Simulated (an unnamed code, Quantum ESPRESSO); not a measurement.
# Conductance against width: vacuum gaps between two Cu(111) faces, part 2 of 6

Wanted: T at the Fermi level along a series, and its decay constant, for vacuum gaps between two Cu(111) faces.

Quantum ESPRESSO 7.5; plane-wave DFT, PBE, PseudoDojo norm-conserving pseudopotentials; cross-check by the unnamed code with PAW datasets.

So far. Step 2 (SCF with pw.x, 3 Å): The run needed 13 iterations to bring the estimated error under 1e-07 Ry; the largest force on any atom, held or free, is 0.51 eV/Å.

In doubt: a PseudoDojo file used here is known to give poor structures and forces, which bears on pressures, cells, forces and phonons.

## Step 3: The open system, 3 Å

Level of this step: transmission by pwcond, lead and junction from one cell; plane-wave DFT, PBE, PseudoDojo norm-conserving pseudopotentials (Quantum ESPRESSO).

prefixt takes both regions from one run: the lead from 0 to bdl, the scattering region from bdl to bds (units of alat). ikind = 1 puts the same lead on both sides. The program's T_tot counts both spins in a run without spin; the tables below give T per spin.

j0.cond.in

```
&inputcond
  outdir = './out'
  prefixt = 'j0.scf'
  tran_file = 'j0.cond.dat'
  bdl = 2.4494897430
  bds = 10.1470230192
  ikind = 1
  ewind = 4.0
  epsproj = 1e-05
  nz1 = 7
  energy0 = 0.4
  denergy = -0.4
/
30
  0.00000000 0.00000000 0.00390625
  0.00000000 0.06250000 0.02343750
  0.00000000 0.12500000 0.02343750
  0.00000000 0.18750000 0.02343750
  0.00000000 0.25000000 0.02343750
  0.00000000 0.31250000 0.02343750
  0.00000000 0.37500000 0.02343750
  0.00000000 0.43750000 0.02343750
  0.00000000 0.50000000 0.01171875
  0.06250000 0.12500000 0.02343750
  0.06250000 0.18750000 0.04687500
  0.06250000 0.25000000 0.04687500
  0.06250000 0.31250000 0.04687500
  0.06250000 0.37500000 0.04687500
  0.06250000 0.43750000 0.04687500
  0.06250000 0.50000000 0.04687500
  0.12500000 0.25000000 0.02343750
  0.12500000 0.31250000 0.04687500
  0.12500000 0.37500000 0.04687500
  0.12500000 0.43750000 0.04687500
  0.12500000 0.50000000 0.04687500
  0.12500000 0.56250000 0.02343750
  0.18750000 0.37500000 0.02343750
  0.18750000 0.43750000 0.04687500
  0.18750000 0.50000000 0.04687500
  0.18750000 0.56250000 0.04687500
  0.25000000 0.50000000 0.02343750
  0.25000000 0.56250000 0.04687500
  0.25000000 0.62500000 0.02343750
  0.31250000 0.62500000 0.02343750
3
```

Started as:

```console
$ OMP_NUM_THREADS=1 mpirun -n 8 pwcond.x -in j0.cond.in > j0.cond.out
```

Log:

```text
[banner, memory and clock lines left out]
Program PWCOND v.7.5 starts

          URL

     ./out/j0.scf.save/

     IMPORTANT: XC functional enforced from input :
     Exchange-correlation= PBE
                           (   1   4   3   4   0   0   0)
     Any further DFT definition will be discarded
     Please, verify this is what you really want

     Reading collected, re-writing distributed wavefunctions

===== INPUT FILE containing all the regions =====

     GEOMETRY:

     lattice parameter (alat)  =       4.8639  a.u.
     the volume                =    1011.1720 (a.u.)^3
     the cross section         =      20.4881 (a.u.)^2
     l of the unit cell        =      10.1470 (alat)
     number of atoms/cell      =           12
     number of atomic types    =            1

     crystal axes: (cart. coord. in units of alat)
               a(1) = (  1.0000  0.0000  0.0000 )
               a(2) = (  0.5000  0.8660  0.0000 )
               a(3) = (  0.0000  0.0000 10.1470 )

   Cartesian axes

     site n.     atom                  positions (alat units)
          1        Cu     tau(  1)=(  0.0000  0.0000 10.1470  )
          2        Cu     tau(  2)=(  0.5000  0.2887  0.8165  )
          3        Cu     tau(  3)=(  1.0000  0.5774  1.6330  )
          4        Cu     tau(  4)=(  0.0000  0.0000  2.4495  )
          5        Cu     tau(  5)=(  0.5000  0.2887  3.2660  )
          6        Cu     tau(  6)=(  1.0000  0.5774  4.0825  )
          7        Cu     tau(  7)=(  0.0000  0.0000  5.2480  )
          8        Cu     tau(  8)=(  0.5000  0.2887  6.0645  )
          9        Cu     tau(  9)=(  1.0000  0.5774  6.8810  )
         10        Cu     tau( 10)=(  0.0000  0.0000  7.6975  )
         11        Cu     tau( 11)=(  0.5000  0.2887  8.5140  )
         12        Cu     tau( 12)=(  1.0000  0.5774  9.3305  )

     nr1s                      =           30
     nr2s                      =           30
     nr3s                      =          288
     nr1sx                     =           30
     nr2sx                     =           30
     nr3sx                     =          288
     nr1                       =           30
     nr2                       =           30
     nr3                       =          288
     nr1x                      =           30
     nr2x                      =           30
     nr3x                      =          288

 _______________________________
  Radii of nonlocal spheres:

     type       ibeta     ang. mom.          radius (alat units)
       Cu         1         0                    0.2405
       Cu         2         0                    0.2591
       Cu         3         1                    0.2940
       Cu         4         1                    0.3002
       Cu         5         2                    0.3598
       Cu         6         2                    0.3639
----- General information -----

--- T calc. with identical leads (ikind=1) ---

     nrx                       =           30
     nry                       =           30
     nz1                       =            7

     energy0               =         4.0E-01
     denergy               =        -4.0E-01
     nenergy               =          3
     ecut2d                =         8.4E+01
     ewind                 =         4.0E+00
     epsproj               =         1.0E-05

     number of k_|| points=   30
                       cryst. coord.
        k(    1) = (   0.0000000   0.0000000), wk =   0.0039062
        k(    2) = (   0.0000000   0.0625000), wk =   0.0234375
        k(    3) = (   0.0000000   0.1250000), wk =   0.0234375
        k(    4) = (   0.0000000   0.1875000), wk =   0.0234375
        k(    5) = (   0.0000000   0.2500000), wk =   0.0234375
        k(    6) = (   0.0000000   0.3125000), wk =   0.0234375
        k(    7) = (   0.0000000   0.3750000), wk =   0.0234375
        k(    8) = (   0.0000000   0.4375000), wk =   0.0234375
        k(    9) = (   0.0000000   0.5000000), wk =   0.0117188
        k(   10) = (   0.0625000   0.1250000), wk =   0.0234375
        k(   11) = (   0.0625000   0.1875000), wk =   0.0468750
        k(   12) = (   0.0625000   0.2500000), wk =   0.0468750
        k(   13) = (   0.0625000   0.3125000), wk =   0.0468750
        k(   14) = (   0.0625000   0.3750000), wk =   0.0468750
        k(   15) = (   0.0625000   0.4375000), wk =   0.0468750
        k(   16) = (   0.0625000   0.5000000), wk =   0.0468750
        k(   17) = (   0.1250000   0.2500000), wk =   0.0234375
        k(   18) = (   0.1250000   0.3125000), wk =   0.0468750
        k(   19) = (   0.1250000   0.3750000), wk =   0.0468750
        k(   20) = (   0.1250000   0.4375000), wk =   0.0468750
        k(   21) = (   0.1250000   0.5000000), wk =   0.0468750
        k(   22) = (   0.1250000   0.5625000), wk =   0.0234375
        k(   23) = (   0.1875000   0.3750000), wk =   0.0234375
        k(   24) = (   0.1875000   0.4375000), wk =   0.0468750
        k(   25) = (   0.1875000   0.5000000), wk =   0.0468750
        k(   26) = (   0.1875000   0.5625000), wk =   0.0468750
        k(   27) = (   0.2500000   0.5000000), wk =   0.0234375
        k(   28) = (   0.2500000   0.5625000), wk =   0.0468750
        k(   29) = (   0.2500000   0.6250000), wk =   0.0234375
        k(   30) = (   0.3125000   0.6250000), wk =   0.0234375
----- Information about left/right lead -----

     nocros                   =           18
     noins                    =           36
     norb                     =           72
     norbf                    =          180
     nrz                      =           70

      iorb      type   ibeta   ang. mom.   m       position (alat)
        1        1       1        0        1   taunew(   1)=(  0.0000  0.0000  0.0000)
        2        1       2        0        1   taunew(   2)=(  0.0000  0.0000  0.0000)
        3        1       3        1        1   taunew(   3)=(  0.0000  0.0000  0.0000)
        4        1       3        1        2   taunew(   4)=(  0.0000  0.0000  0.0000)
        5        1       3        1        3   taunew(   5)=(  0.0000  0.0000  0.0000)
        6        1       4        1        1   taunew(   6)=(  0.0000  0.0000  0.0000)
        7        1       4        1        2   taunew(   7)=(  0.0000  0.0000  0.0000)
        8        1       4        1        3   taunew(   8)=(  0.0000  0.0000  0.0000)
        9        1       5        2        1   taunew(   9)=(  0.0000  0.0000  0.0000)
       10        1       5        2        2   taunew(  10)=(  0.0000  0.0000  0.0000)
       11        1       5        2        3   taunew(  11)=(  0.0000  0.0000  0.0000)
       12        1       5        2        4   taunew(  12)=(  0.0000  0.0000  0.0000)
[...]
120        1       5        2        4   taunew( 120)=(  0.0000  0.0000  5.2480)
      121        1       5        2        5   taunew( 121)=(  0.0000  0.0000  5.2480)
      122        1       6        2        1   taunew( 122)=(  0.0000  0.0000  5.2480)
      123        1       6        2        2   taunew( 123)=(  0.0000  0.0000  5.2480)
      124        1       6        2        3   taunew( 124)=(  0.0000  0.0000  5.2480)
      125        1       6        2        4   taunew( 125)=(  0.0000  0.0000  5.2480)
      126        1       6        2        5   taunew( 126)=(  0.0000  0.0000  5.2480)
      127        1       1        0        1   taunew( 127)=(  0.5000  0.2887  6.0645)
      128        1       2        0        1   taunew( 128)=(  0.5000  0.2887  6.0645)
      129        1       3        1        1   taunew( 129)=(  0.5000  0.2887  6.0645)
      130        1       3        1        2   taunew( 130)=(  0.5000  0.2887  6.0645)
      131        1       3        1        3   taunew( 131)=(  0.5000  0.2887  6.0645)
      132        1       4        1        1   taunew( 132)=(  0.5000  0.2887  6.0645)
      133        1       4        1        2   taunew( 133)=(  0.5000  0.2887  6.0645)
      134        1       4        1        3   taunew( 134)=(  0.5000  0.2887  6.0645)
      135        1       5        2        1   taunew( 135)=(  0.5000  0.2887  6.0645)
      136        1       5        2        2   taunew( 136)=(  0.5000  0.2887  6.0645)
      137        1       5        2        3   taunew( 137)=(  0.5000  0.2887  6.0645)
      138        1       5        2        4   taunew( 138)=(  0.5000  0.2887  6.0645)
      139        1       5        2        5   taunew( 139)=(  0.5000  0.2887  6.0645)
      140        1       6        2        1   taunew( 140)=(  0.5000  0.2887  6.0645)
      141        1       6        2        2   taunew( 141)=(  0.5000  0.2887  6.0645)
      142        1       6        2        3   taunew( 142)=(  0.5000  0.2887  6.0645)
      143        1       6        2        4   taunew( 143)=(  0.5000  0.2887  6.0645)
      144        1       6        2        5   taunew( 144)=(  0.5000  0.2887  6.0645)
      145        1       1        0        1   taunew( 145)=(  1.0000  0.5774  6.8810)
      146        1       2        0        1   taunew( 146)=(  1.0000  0.5774  6.8810)
      147        1       3        1        1   taunew( 147)=(  1.0000  0.5774  6.8810)
      148        1       3        1        2   taunew( 148)=(  1.0000  0.5774  6.8810)
      149        1       3        1        3   taunew( 149)=(  1.0000  0.5774  6.8810)
      150        1       4        1        1   taunew( 150)=(  1.0000  0.5774  6.8810)
      151        1       4        1        2   taunew( 151)=(  1.0000  0.5774  6.8810)
      152        1       4        1        3   taunew( 152)=(  1.0000  0.5774  6.8810)
      153        1       5        2        1   taunew( 153)=(  1.0000  0.5774  6.8810)
      154        1       5        2        2   taunew( 154)=(  1.0000  0.5774  6.8810)
      155        1       5        2        3   taunew( 155)=(  1.0000  0.5774  6.8810)
      156        1       5        2        4   taunew( 156)=(  1.0000  0.5774  6.8810)
      157        1       5        2        5   taunew( 157)=(  1.0000  0.5774  6.8810)
      158        1       6        2        1   taunew( 158)=(  1.0000  0.5774  6.8810)
      159        1       6        2        2   taunew( 159)=(  1.0000  0.5774  6.8810)
      160        1       6        2        3   taunew( 160)=(  1.0000  0.5774  6.8810)
      161        1       6        2        4   taunew( 161)=(  1.0000  0.5774  6.8810)
      162        1       6        2        5   taunew( 162)=(  1.0000  0.5774  6.8810)
      163        1       1        0        1   taunew( 163)=(  0.0000  0.0000  7.6975)
      164        1       2        0        1   taunew( 164)=(  0.0000  0.0000  7.6975)
      165        1       3        1        1   taunew( 165)=(  0.0000  0.0000  7.6975)
      166        1       3        1        2   taunew( 166)=(  0.0000  0.0000  7.6975)
      167        1       3        1        3   taunew( 167)=(  0.0000  0.0000  7.6975)
      168        1       4        1        1   taunew( 168)=(  0.0000  0.0000  7.6975)
      169        1       4        1        2   taunew( 169)=(  0.0000  0.0000  7.6975)
      170        1       4        1        3   taunew( 170)=(  0.0000  0.0000  7.6975)
      171        1       5        2        1   taunew( 171)=(  0.0000  0.0000  7.6975)
      172        1       5        2        2   taunew( 172)=(  0.0000  0.0000  7.6975)
      173        1       5        2        3   taunew( 173)=(  0.0000  0.0000  7.6975)
      174        1       5        2        4   taunew( 174)=(  0.0000  0.0000  7.6975)
      175        1       5        2        5   taunew( 175)=(  0.0000  0.0000  7.6975)
      176        1       6        2        1   taunew( 176)=(  0.0000  0.0000  7.6975)
      177        1       6        2        2   taunew( 177)=(  0.0000  0.0000  7.6975)
      178        1       6        2        3   taunew( 178)=(  0.0000  0.0000  7.6975)
      179        1       6        2        4   taunew( 179)=(  0.0000  0.0000  7.6975)
      180        1       6        2        5   taunew( 180)=(  0.0000  0.0000  7.6975)
 ngper, shell number =          139          17
 ngper, n2d =          139          72
---  E-Ef =    0.4000000  k =    0.0000000   0.0000000
---  ie =          1  ik =          1
 Nchannels of the left tip =            0
 Right moving states:
   k1(2pi/a)   k2(2pi/a)   E-Ef (eV)
 Left moving states:
   k1(2pi/a)   k2(2pi/a)   E-Ef (eV)

 to transmit
          E-Ef(ev), T =    0.4000000   0.0000000
---  E-Ef =    0.0000000  k =    0.0000000   0.0000000
---  ie =          2  ik =          1
 Nchannels of the left tip =            0
 Right moving states:
   k1(2pi/a)   k2(2pi/a)   E-Ef (eV)
 Left moving states:
   k1(2pi/a)   k2(2pi/a)   E-Ef (eV)

 to transmit
          E-Ef(ev), T =    0.0000000   0.0000000
---  E-Ef =   -0.4000000  k =    0.0000000   0.0000000
---  ie =          3  ik =          1
 Nchannels of the left tip =            0
 Right moving states:
   k1(2pi/a)   k2(2pi/a)   E-Ef (eV)
 Left moving states:
   k1(2pi/a)   k2(2pi/a)   E-Ef (eV)

 to transmit
          E-Ef(ev), T =   -0.4000000   0.0000000
 ngper, shell number =          139          75
 ngper, n2d =          139          75
[... further energies and points left out ...]
---  E-Ef =    0.4000000  k =    0.3125000   0.6250000
---  ie =          1  ik =         30
 Nchannels of the left tip =            0
 Right moving states:
   k1(2pi/a)   k2(2pi/a)   E-Ef (eV)
 Left moving states:
   k1(2pi/a)   k2(2pi/a)   E-Ef (eV)

 to transmit
          E-Ef(ev), T =    0.4000000   0.0000000
---  E-Ef =    0.0000000  k =    0.3125000   0.6250000
---  ie =          2  ik =         30
 Nchannels of the left tip =            0
 Right moving states:
   k1(2pi/a)   k2(2pi/a)   E-Ef (eV)
 Left moving states:
   k1(2pi/a)   k2(2pi/a)   E-Ef (eV)

 to transmit
          E-Ef(ev), T =    0.0000000   0.0000000
---  E-Ef =   -0.4000000  k =    0.3125000   0.6250000
---  ie =          3  ik =         30
 Nchannels of the left tip =            0
 Right moving states:
   k1(2pi/a)   k2(2pi/a)   E-Ef (eV)
 Left moving states:
   k1(2pi/a)   k2(2pi/a)   E-Ef (eV)

 to transmit
          E-Ef(ev), T =   -0.4000000   0.0000000
   T_tot     0.40000      0.11175E+01
   T_tot     0.00000      0.10668E+01
   T_tot    -0.40000      0.98181E+00

Note: The following floating-point exceptions are signalling: IEEE_UNDERFLOW_FLAG
Note: The following floating-point exceptions are signalling: IEEE_UNDERFLOW_FLAG
Note: The following floating-point exceptions are signalling: IEEE_UNDERFLOW_FLAG
Note: The following floating-point exceptions are signalling: IEEE_UNDERFLOW_FLAG
Note: The following floating-point exceptions are signalling: IEEE_UNDERFLOW_FLAG
Note: The following floating-point exceptions are signalling: IEEE_UNDERFLOW_FLAG
Note: The following floating-point exceptions are signalling: IEEE_UNDERFLOW_FLAG
Note: The following floating-point exceptions are signalling: IEEE_UNDERFLOW_FLAG
```

Read from the output:

```
lead channels at the Fermi level, one spin : 0.8086
transmission at the Fermi level, one spin  : 0.5334
conductance                                : 0.5334 G₀
```

Per spin; mean over the k mesh across the current. Table of open channels, zone mean by energy, zero at the Fermi level:

| energy (eV) | open channels, zone mean |
| --- | --- |
| -0.400 | 0.738 |
| 0.000 | 0.809 |
| 0.400 | 0.809 |

Per spin; mean over the k mesh across the current. Transmission, zone mean against energy, zero at the Fermi level:

| energy (eV) | transmission, zone mean |
| --- | --- |
| -0.400 | 0.491 |
| 0.000 | 0.533 |
| 0.400 | 0.559 |

At 0.000 eV; k in fractions of b1, b2. Transmission by k point:

| k1 | k2 | weight | t | channels |
| --- | --- | --- | --- | --- |
| 0 | 0 | 0.003906 | 0 | 0 |
| 0 | 0.0625 | 0.02344 | 0 | 0 |
| 0 | 0.125 | 0.02344 | 0.997 | 1 |
| 0 | 0.1875 | 0.02344 | 0.9222 | 1 |
| 0 | 0.25 | 0.02344 | 0.8216 | 1 |
| 0 | 0.3125 | 0.02344 | 0.7526 | 1 |
| 0 | 0.375 | 0.02344 | 0.6922 | 1 |
| 0 | 0.4375 | 0.02344 | 0.5203 | 1 |
| 0 | 0.5 | 0.01172 | 0.391 | 1 |
| 0.0625 | 0.125 | 0.02344 | 0.9209 | 1 |
| 0.0625 | 0.1875 | 0.04688 | 0.9607 | 1 |
| 0.0625 | 0.25 | 0.04688 | 0.8592 | 1 |
| 0.0625 | 0.3125 | 0.04688 | 0.7736 | 1 |
| 0.0625 | 0.375 | 0.04688 | 0.7156 | 1 |
| 0.0625 | 0.4375 | 0.04688 | 0.6488 | 1 |
| 0.0625 | 0.5 | 0.04688 | 0.342 | 1 |
| 0.125 | 0.25 | 0.02344 | 0.8702 | 1 |
| 0.125 | 0.3125 | 0.04688 | 0.7891 | 1 |
| 0.125 | 0.375 | 0.04688 | 0.7318 | 1 |
| 0.125 | 0.4375 | 0.04688 | 0.6866 | 1 |
| 0.125 | 0.5 | 0.04688 | 0.2097 | 1 |
| 0.125 | 0.5625 | 0.02344 | 0 | 0 |
| 0.1875 | 0.375 | 0.02344 | 0.7373 | 1 |
| 0.1875 | 0.4375 | 0.04688 | 0.7044 | 1 |
| 0.1875 | 0.5 | 0.04688 | 0.1625 | 1 |
| 0.1875 | 0.5625 | 0.04688 | 0 | 0 |
| 0.25 | 0.5 | 0.02344 | 0.16 | 1 |
| 0.25 | 0.5625 | 0.04688 | 0 | 0 |
| 0.25 | 0.625 | 0.02344 | 0 | 0 |
| 0.3125 | 0.625 | 0.02344 | 0 | 0 |

(Part 2 of 6 ends here.)

[Logs are printed without paths, hosts, clocks, repeated set-up lines and the standing remarks that a program may print on its own settings, such as how far it seeks lower states.]

[Hosts, paths, dates, database ids (printed as entryN), source tags and the programs' standing remarks are cut or masked in the printed files.]

[Maps of the electrostatic potential energy from the unnamed code leave out the sawtooth potential of an applied field or a dipole correction, so their vacuum need not be flat; planar profiles and work functions include it.]
